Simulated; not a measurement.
# Sb (honeycomb bilayer): band gap by G0W0 on PBEsol, part 2 of 2

How far does one-shot GW move the PBEsol gap of Sb (honeycomb bilayer)?

PBEsol, then G0W0 on it, plane waves, PAW. Known limits of the many-body steps: finite bands, screening cutoff and k mesh; no spin-orbit coupling in G0W0.

So far. Step 3 (Bands along the symmetry lines): Over mesh and path the gap is 0.707 eV, from k = Γ to k = (0.000, 0.333, 0.000). The least direct gap found is 1.236 eV, at k = (0.250, 0.000, 0.000).

### 4. The quasiparticle correction

G0W0 replaces the xc potential by a self-energy built once from the orbitals of the start. Levels are corrected in the window of bands that the input names, at points of the mesh.

This step: G0W0 on PBEsol, plane waves, PAW; PAW set soft_1.

input.yaml

```yaml
crystal:
  lattice:
    - [4.0103421423, 0.0, 0.0]
    - [-2.0051710711, 3.4730581731, 0.0]
    - [0.0, 0.0, 37.4]
  atoms:
    - { symbol: Sb, position: [0.3333333333, 0.6666666667, 0.4487071665] }
    - { symbol: Sb, position: [0.6666666667, 0.3333333333, 0.4047697972] }
    - { symbol: Sb, position: [0.6666666667, 0.3333333333, 0.5952302028] }
    - { symbol: Sb, position: [0.3333333333, 0.6666666667, 0.5512928335] }
  periodic: [true, true, false]
kpoints:
  mp_grid: { grid: [6, 6, 1] }
hamiltonian:
  xc: pbesol
  pseudopotentials: { kind: paw, paw: { folder: soft_1 }, xc_functional: pbe }
scf:
  occupations: { method: fixed }
  convergence: { dr2_threshold: 1.0e-10 }
gw:
  n_empty_bands: 768
  ecut_chi: 75.0
  qp_bands: [v2, c2]
  qp_kpoints: band_edges
  screening: { model: contour_deformation }
```

The run is started by

```console
$ dft run input.yaml --threads 4 --pin off --max-ram 17510MiB --backend cpu --events-out ev --progress --plain --runs-dir out
```

Numbers of over 12 decimals in the logs are rounded to 6 here.

The log of the run:

```text
[...]
Crystal: 4 atoms, lattice volume = 520.913 Å³
Basis set: ecut = 420 eV, 10229 PW (Γ)
Bands: 36, of which v1, the nominal top of the filled ones, is band 30 counted from 1 (29 counted from 0)
Symmetry: 12 space group operations
[...]
k-points: 7 of 36 (time reversal used)
[...]
SCF iter  11: F=-25631.863450 eV  HF=-25631.863450 eV  |F-HF|=6.91e-11  |Δ(HF+E_count)|=  2.58e-10  Δρ=4.59e-8  dr2=2.70e-11  ethr=1.00e-12  ⟨swp⟩=16.9  Hψ=1383  notcnv=0
SCF 1 converged in 11 iterations: F = -25631.863450 eV  dr2 = 2.70e-11
[...]
G₀W₀ screening: q 1/7
[... further progress lines ...]
SCF converged after 11 iterations
Free energy (F): -25631.863450 eV
[...]
Internal energy: -25631.863450 eV  (E = F + TS)
E sigma→0 (E₀):  -25631.863450 eV
Fermi energy:    -4.658082 eV
[...]
--- Band table (eV; the first three rows and the last of 7) ---
  k-point 0: bands = [... 26 lower, -4.7325, -4.7325, -4.6581, -4.6581, -3.0933, -2.6085, -1.9600, -1.9600, ... 2 higher]
  k-point 1: bands = [... 26 lower, -6.0810, -5.3447, -5.2711, -4.8380, -3.1263, -2.8015, -1.4909 (-1.4909°), -1.4345 (-1.4345°), ... 2 higher]
  k-point 2: bands = [... 26 lower, -6.1973, -6.1413, -6.0682, -5.3929, -3.9509, -3.2319, -2.0861, -1.3665, ... 2 higher]
  k-point 6: bands = [... 26 lower, -7.3253, -6.8898, -6.6991, -6.3364, -3.8608, -3.2821, -1.7859, -1.7308, ... 2 higher]
  ° read free of the cell's end (the report's vacuum.weakly_bound_levels)
--- G₀W₀: contour deformation, 7 samples at zero and on the imaginary axis and 1 off it, 36 q-points, 768 empty bands' worth ---
  eigenvalues of the whole cell's RPA ε∞ on this k-mesh (on a slab, of 1 + 4πα/V) = 1.2394, 5.9869, 5.9869; static W/v taken at q = 0 is 0.343602
  gw.qp_kpoints: band_edges: 6 of 7 stored k-points solved, in 1 pass; an edge of the gap read off the rows below is read off those points alone
    valence top: of the k-points left out ik 5 came nearest to being solved in a further pass, in band 30 (counted from 1, as in the quasiparticle table): it holds the edge there only if its correction is more favourable than any solved in that band by at least 1.135 eV; those differ by 0.090 eV
    conduction bottom: of the k-points left out ik 5 came nearest to being solved in a further pass, in band 31 (counted from 1, as in the quasiparticle table): it holds the edge there only if its correction is more favourable than any solved in that band by at least 0.655 eV; those differ by 0.243 eV
    ik  band        ε_KS         Σx   Σc(E_QP)       V_xc       Z   E_QP_lin       E_QP  E_QP is
     0    29     -4.6581   -14.9921     0.5285   -14.1632  0.7335    -4.9608    -4.9585  root
     0    30     -4.6581   -14.9921     0.5285   -14.1632  0.7335    -4.9608    -4.9585  root
     0    31     -3.0933    -9.3185    -3.4766   -13.2528  0.7488    -2.6292    -2.6356  root
     0    32     -2.6085    -9.5010    -3.7043   -13.6977  0.7391    -2.1087    -2.1162  root
     1    29     -5.2711   -14.7929     0.7463   -13.7173  0.7272    -5.6038    -5.6003  root
     1    30     -4.8380   -13.3968     0.6854   -12.3211  0.7259    -5.2327    -5.2282  root
     1    31     -3.1263    -8.5425    -3.3052   -12.1983  0.7346    -2.7722    -2.7758  root
     1    32     -2.8015    -8.5373    -3.4418   -12.3479  0.7304    -2.4277    -2.4328  root
     2    29     -6.0682   -14.8154     1.1249   -13.3199  0.7171    -6.4432    -6.4388  root
     2    30     -5.3929   -13.9896     0.7329   -12.9174  0.7214    -5.7368    -5.7322  root
     2    31     -3.9509    -7.6252    -2.9694   -10.8351  0.7448    -3.7091    -3.7105  root
     2    32     -3.2319    -8.0758    -3.1738   -11.5287  0.7347    -2.9502    -2.9528  root
     3    29     -6.3726   -14.8503     1.2734   -13.1921  0.7123    -6.7622    -6.7574  root
     3    30     -6.1803   -13.7205     1.1014   -12.2373  0.7041    -6.5673    -6.5620  root
     3    31     -3.4270    -8.0047    -3.2696   -11.5763  0.7423    -3.1220    -3.1249  root
     3    32     -3.0590    -6.8960    -3.1913   -10.2811  0.7342    -2.8641    -2.8652  root
     4    29     -5.9552   -13.5492     1.2210   -11.8936  0.7003    -6.3962    -6.3898  root
     4    30     -4.9422   -14.0818     0.6946   -13.0262  0.7250    -5.3070    -5.3032  root
     4    31     -2.9536    -7.8593    -3.2217   -11.3451  0.7340    -2.6871    -2.6895  root
     4    32     -2.2889    -7.9831    -3.4458   -11.7331  0.7220    -1.9810    -1.9848  root
     6    29     -6.6991   -14.4415     1.5382   -12.4992  0.6884    -7.1107    -7.1031  root
     6    30     -6.3364   -14.4058     1.1920   -12.8470  0.7078    -6.7076    -6.7032  root
     6    31     -3.8608    -6.8158    -3.0278   -10.0578  0.7397    -3.6454    -3.6466  root
     6    32     -3.2821    -7.2479    -3.2336   -10.7493  0.7285    -3.0122    -3.0143  root
```

Run time: 18 min. Hardware: 4 threads of Arm Neoverse V2, shared host; peak memory 11 GiB.

Numbers from this step:

```
bands summed                                    : 798
plane waves in the screening matrix             : 755
q-points in the mesh                            : 36
G0W0 gap over the corrected points              : 1.248 eV
k of the valence top                            : 0, 0, 0
k of the conduction bottom                      : 0, 0.3333, 0
starting gap on the mesh                        : 0.7072 eV
Z at the valence top                            : 0.7335
Z at the conduction bottom                      : 0.7448
least direct G0W0 gap over the corrected points : 2.022 eV
```

Over 6 of 7 irreducible mesh points the G0W0 gap is 1.248 eV, from k = Γ to k = (0.000, 0.333, 0.000). The PBEsol gap of this run on the mesh is 0.707 eV. The two states that bound the G0W0 gap lie that far apart at the start, so the correction of the gap is 1.248 − 0.707 = +0.541 eV.

Labels follow the order of the start: v1 is the top filled band, c1 the lowest empty one; levels that stay degenerate share a row, the window can cut a multiplet, doubted levels are not marked in this list, bands outside the window were not corrected, and the list may be a part of the corrected levels. Levels before and after the correction, in eV, zero at the valence-band top of each column:

|  | conduction bottom | valence top |
| --- | --- | --- |
| Kohn-Sham | 0.71 | 0.00 |
| G0W0 | 1.25 | 0.00 |

|  | level | occupation | energy (eV) |
| --- | --- | --- | --- |
| Kohn-Sham | Γ v2-v1 | 2 | 0.000 |
| Kohn-Sham | Γ c1 | 0 | 1.565 |
| Kohn-Sham | Γ c2 | 0 | 2.050 |
| Kohn-Sham | (0 0.333 0) v2 | 2 | -1.410 |
| Kohn-Sham | (0 0.333 0) v1 | 2 | -0.735 |
| Kohn-Sham | (0 0.333 0) c1 | 0 | 0.707 |
| Kohn-Sham | (0 0.333 0) c2 | 0 | 1.426 |
| G0W0 | Γ v2-v1 | 2 | 0.000 |
| G0W0 | Γ c1 | 0 | 2.323 |
| G0W0 | Γ c2 | 0 | 2.842 |
| G0W0 | (0 0.333 0) v2 | 2 | -1.480 |
| G0W0 | (0 0.333 0) v1 | 2 | -0.774 |
| G0W0 | (0 0.333 0) c1 | 0 | 1.248 |
| G0W0 | (0 0.333 0) c2 | 0 | 2.006 |

The parts of the quasiparticle energy for the two states that bound the G0W0 gap, in eV on the run's own scale (QP = start + Σx + Σc − Vxc, with Σc at the quasiparticle energy):

| edge | k | band | start | Σx | Σc | Vxc | Z | QP |
| --- | --- | --- | --- | --- | --- | --- | --- | --- |
| valence top | Γ | 29 | −4.658 | −14.992 | 0.528 | −14.163 | 0.734 | −4.958 |
| conduction bottom | (0.000, 0.333, 0.000) | 31 | −3.951 | −7.625 | −2.969 | −10.835 | 0.745 | −3.711 |

### 5. Spin-orbit coupling in PBEsol

This run has two-component orbitals with spin-orbit coupling.

This step: DFT, PBEsol with spin-orbit coupling, plane waves, PAW; PAW set soft_1.

input.yaml

```yaml
crystal:
  lattice:
    - [4.0103421423, 0.0, 0.0]
    - [-2.0051710711, 3.4730581731, 0.0]
    - [0.0, 0.0, 37.4]
  atoms:
    - { symbol: Sb, position: [0.3333333333, 0.6666666667, 0.4487071665] }
    - { symbol: Sb, position: [0.6666666667, 0.3333333333, 0.4047697972] }
    - { symbol: Sb, position: [0.6666666667, 0.3333333333, 0.5952302028] }
    - { symbol: Sb, position: [0.3333333333, 0.6666666667, 0.5512928335] }
  periodic: [true, true, false]
kpoints:
  mp_grid: { grid: [6, 6, 1] }
  band_path:
    path:
      - [0.0, 0.0, 0.0]
      - [0.5, 0.0, 0.0]
      - [0.3333333333, 0.3333333333, 0.0]
      - [0.0, 0.3333333333, 0.0]
      - [0.25, 0.0, 0.0]
    npoints: 1
hamiltonian:
  xc: pbesol
  pseudopotentials: { kind: paw_fr, paw: { folder: soft_1 }, xc_functional: pbe }
scf:
  occupations: { method: fermi_dirac, width: 0.02 }
  n_extra_bands: 10
magnetization:
  noncollinear: true
  spin_orbit: true
output:
  eigenvalues: true
  forces: true
  stress: true
```

The log of the run:

```text
[...]
non-collinear run that drives no moment, with spin-orbit: no starting moment large enough to seed its density (crystal.atoms[].spin), no starting occupations that ask for one, no magnetisation constraint and no magnetic field, so the semilocal B_xc is pinned to zero
Crystal: 4 atoms, lattice volume = 520.913 Å³
Basis set: ecut = 420 eV, 10229 PW (Γ), exchange–correlation on 54×54×500 points (8 copies of the dense FFT grid, shifted against one another)
Bands: 70, of which v1, the nominal top of the filled ones, is band 60 counted from 1 (59 counted from 0)
Symmetry: 12 space group operations + 12 with time reversal
[...]
k-points: 7 of 36 (time reversal used)
Projection manifold: j_resolved (fully-relativistic pseudo-atomic orbitals)
[...]
SCF iter   1: F=—  HF=-25641.399950 eV  |F-HF|=—  |Δ(HF+E_count)|=         —  Δρ=9.37e-3  dr2=5.14e-1  dr2_m=0.00e0 (ungated)  ethr=8.45e-4  |M|=0.00e0 ∫|m|=0.00e0 μB  |m|>n=0.0e0 m-floor=0.0e0 τ_xc=0.0e0  β_m=0.30  ⟨swp⟩=2.1  Hψ=3690  notcnv=0
[...]
spin=Noncollinear: Resta preconditioning applied to the charge; magnetization (m_x, m_y, m_z) channels mix plain (no charge-response kernel on spin).
SCF iter   2: F=—  HF=-25641.338003 eV  |F-HF|=—  |Δ(HF+E_count)|=   6.19e-2  Δρ=6.73e-3  dr2=2.56e-1  dr2_m=0.00e0 (ungated)  ethr=8.45e-4  |M|=0.00e0 ∫|m|=0.00e0 μB  |m|>n=0.0e0 m-floor=0.0e0 τ_xc=0.0e0  β_m=0.65  ⟨swp⟩=2.0  Hψ=621  notcnv=0
[...]
SCF iter   8: F=-25641.287631 eV  HF=-25641.287631 eV  |F-HF|=5.87e-8  |Δ(HF+E_count)|=   2.22e-6  Δρ=3.81e-6  dr2=8.47e-8  dr2_m=0.00e0 (ungated)  ethr=1.67e-10  |M|=0.00e0 ∫|m|=0.00e0 μB  |m|>n=0.0e0 m-floor=0.0e0 τ_xc=0.0e0  ⟨swp⟩=8.1  Hψ=3076  notcnv=0
SCF 1 converged in 8 iterations: F = -25641.287631 eV  dr2 = 8.47e-8
[...]
SCF converged after 8 iterations
Magnetization: |M| = 0.0000 μB,  M = (+0.0000, +0.0000, +0.0000) μB
Absolute magnetization: 0.0000 μB (∫|m|)
  site 0: m = (+0.0000, +0.0000, +0.0000) μB, |m| = 0.0000 μB  (R = 1.17 Å)
  site 1: m = (+0.0000, +0.0000, +0.0000) μB, |m| = 0.0000 μB  (R = 1.17 Å)
  site 2: m = (+0.0000, +0.0000, +0.0000) μB, |m| = 0.0000 μB  (R = 1.17 Å)
  site 3: m = (+0.0000, +0.0000, +0.0000) μB, |m| = 0.0000 μB  (R = 1.17 Å)
Free energy (F): -25641.287631 eV
[...]
Internal energy: -25641.287629 eV  (E = F + TS)
E sigma→0 (E₀):  -25641.287630 eV
Entropy (-TS):   -0.000001 eV (-0.000 meV/atom)
Fermi energy:    -4.177557 eV
[...]
--- Forces (eV/Å), atoms counted from 1 ---
  atom   1  Sb     0.00000000    -0.00000000    -0.05515568
  atom   2  Sb    -0.00000000     0.00000000    -0.07948379
  atom   3  Sb    -0.00000000     0.00000000     0.07948379
  atom   4  Sb     0.00000000    -0.00000000     0.05515568
  max |Σ_I F_I| component: 2.78e-17 eV/Å
--- 2D stress c σ (N/m, compression-positive) ---
        1.303765       0.000000       0.000000
       -0.000000       1.303765       0.000000
        0.000000       0.000000       0.000000
  P = ½ c Tr σ = 1.3038 N/m
--- Band table (eV; the first three rows and the last of 7) ---
  k-point 0: bands = [... 56 lower, -4.4515, -4.4515, -4.3743, -4.3743, -3.1448, -3.1448, -2.7400, -2.7400, ... 6 higher]
  k-point 1: bands = [... 56 lower, -5.2259, -5.2259, -4.7559, -4.7559, -3.1543, -3.1543, -2.8341, -2.8341, ... 6 higher]
  k-point 2: bands = [... 56 lower, -5.9341, -5.9341, -5.3466, -5.3466, -3.9453, -3.9453, -3.2357, -3.2357, ... 6 higher]
  k-point 6: bands = [... 56 lower, -6.7966, -6.6181, -6.4462, -6.2433, -3.8706, -3.8432, -3.2955, -3.2769, ... 6 higher]
  ° read free of the cell's end (the report's vacuum.weakly_bound_levels)
```

Run time: 27 s. Hardware: 4 threads; peak memory 2.5 GiB; 1.8 min of CPU time.

This step gave:

- gap: 0.4289 eV
- valence top at: Γ
- conduction bottom at: k = (0.000, 0.333, 0.000)
- least direct gap: 1.190 eV
- cell height: 37.40 Å
- thickness between outer atoms: 7.123 Å
- ionisation potential (top face): 4.374 eV
- electron affinity (top face): 3.945 eV

Over mesh and listed points the gap is 0.429 eV, from k = Γ to k = (0.000, 0.333, 0.000). The least direct gap found is 1.190 eV, at k = (0.250, 0.000, 0.000). PBEsol+SOC against PBEsol: 0.429 − 0.707 = −0.278 eV, with the same mesh, set of files (read in its fully relativistic form for the spin-orbit run) and cutoff, and both edges at the same k points. The spin-orbit run sees mesh and listed points alone, so its gap is an upper bound: the coupling can move an edge off these points, the more so as this crystal has no centre of inversion, and the change over the zone, its sign included where it is small, is not known.

### 6. Side by side

Each gap is the least one over the points named; times are wall times on shared hosts, not benchmarks. A G0W0 time includes the run's own self-consistent start. Runs with listed points see these and the mesh alone, so an edge that moves elsewhere is missed. Rows marked * are further runs, not shown as steps, whose inputs differ from the G0W0 step on the same start in the columns given; solver thresholds can differ too.

| level | mesh | files, cutoff | bands summed, screening | points | gap (eV) | valence top | conduction bottom | least direct gap (eV) | time |
| --- | --- | --- | --- | --- | --- | --- | --- | --- | --- |
| PBEsol | 6×6×1 | soft_1 PAW, 420 eV | - | mesh and path | 0.707 | Γ | (0.000, 0.333, 0.000) | 1.236 | 7.5 s |
| PBEsol+SOC | 6×6×1 | soft_1 PAW, 420 eV | - | mesh and listed points | 0.429 | Γ | (0.000, 0.333, 0.000) | 1.190 | 27 s |
| G0W0@PBEsol* | 6×6×1 | soft_1 PAW, 420 eV | 340, 41 eV | 6 of 7 irreducible mesh points | 1.078 | Γ | (0.000, 0.333, 0.000) | 1.922 | 2.8 min |
| G0W0@PBEsol | 6×6×1 | soft_1 PAW, 420 eV | 798, 75 eV | 6 of 7 irreducible mesh points | 1.248 | Γ | (0.000, 0.333, 0.000) | 2.022 | 18 min |

### 7. Summary of results

```
PBEsol gap over mesh and path                       : 0.707 eV, from k = Γ to k = (0.000, 0.333, 0.000)
G0W0@PBEsol gap over 6 of 7 irreducible mesh points : 1.248 eV, from k = Γ to k = (0.000, 0.333, 0.000)
PBEsol+SOC gap over mesh and listed points          : 0.429 eV
GW settings                                         : 6×6×1 mesh, 768 empty bands, screening to 75 eV, PAW set soft_1 files
known limits                                        : finite bands, screening cutoff and k mesh; no spin-orbit coupling in G0W0
```

In words: Over 6 of 7 irreducible mesh points the G0W0 gap is 1.248 eV, from k = Γ to k = (0.000, 0.333, 0.000). The PBEsol gap of this run on the mesh is 0.707 eV. The two states that bound the G0W0 gap lie that far apart at the start, so the correction of the gap is 1.248 − 0.707 = +0.541 eV. The valence state moves by −4.958 − (−4.658) = −0.300 eV and the conduction state by −3.711 − (−3.951) = +0.240 eV, on the run's own scale; with 340 bands the edge states move by +0.063 and +0.434 eV, so the split between the edges depends on the bands and cutoff. Both edges that PBEsol shows over mesh and path lie at k points where levels were corrected. Levels at other points were not corrected, so a lower G0W0 gap elsewhere in the zone is not ruled out. From 340 bands and 41 eV to 798 bands and 75 eV the gap moves by 1.248 − 1.078 = +0.170 eV; bands and screening cutoff rise together, so their parts are not told apart. Two runs can't test a law of convergence, so the limit is not known. PBEsol+SOC against PBEsol: 0.429 − 0.707 = −0.278 eV, with the same mesh, set of files (read in its fully relativistic form for the spin-orbit run) and cutoff, and both edges at the same k points. The spin-orbit run sees mesh and listed points alone, so its gap is an upper bound: the coupling can move an edge off these points, the more so as this crystal has no centre of inversion, and the change over the zone, its sign included where it is small, is not known. What spin-orbit coupling does to the G0W0 levels was not computed, so no sum with the G0W0 gap is formed. The G0W0 runs are scalar-relativistic. No pair of G0W0 runs that differ in the mesh alone is shown (6×6×1 is a supercell whose nearest images lie 24 Å apart), so the error from the mesh is not known here. G0W0 is shown with one set of atomic data (soft_1 PAW), so the error from the files is not known here.

[Paths, hosts, dates, memory and timing lines, banners, echoed tables and standing remarks are left out of the program output.]

[Logs are printed without paths, hosts, clocks, repeated set-up lines and the standing remarks that a program may print on its own settings, such as how far it seeks lower states.]

[Runs of the session that timed out or met a known fault of the program may be left out.]

[Cells called generated may have been cut or substituted from an entry of the Crystallography Open Database or the Materials Project.]

[Hosts, paths, dates, database ids (printed as entryN), source tags and the programs' standing remarks are cut or masked in the printed files.]
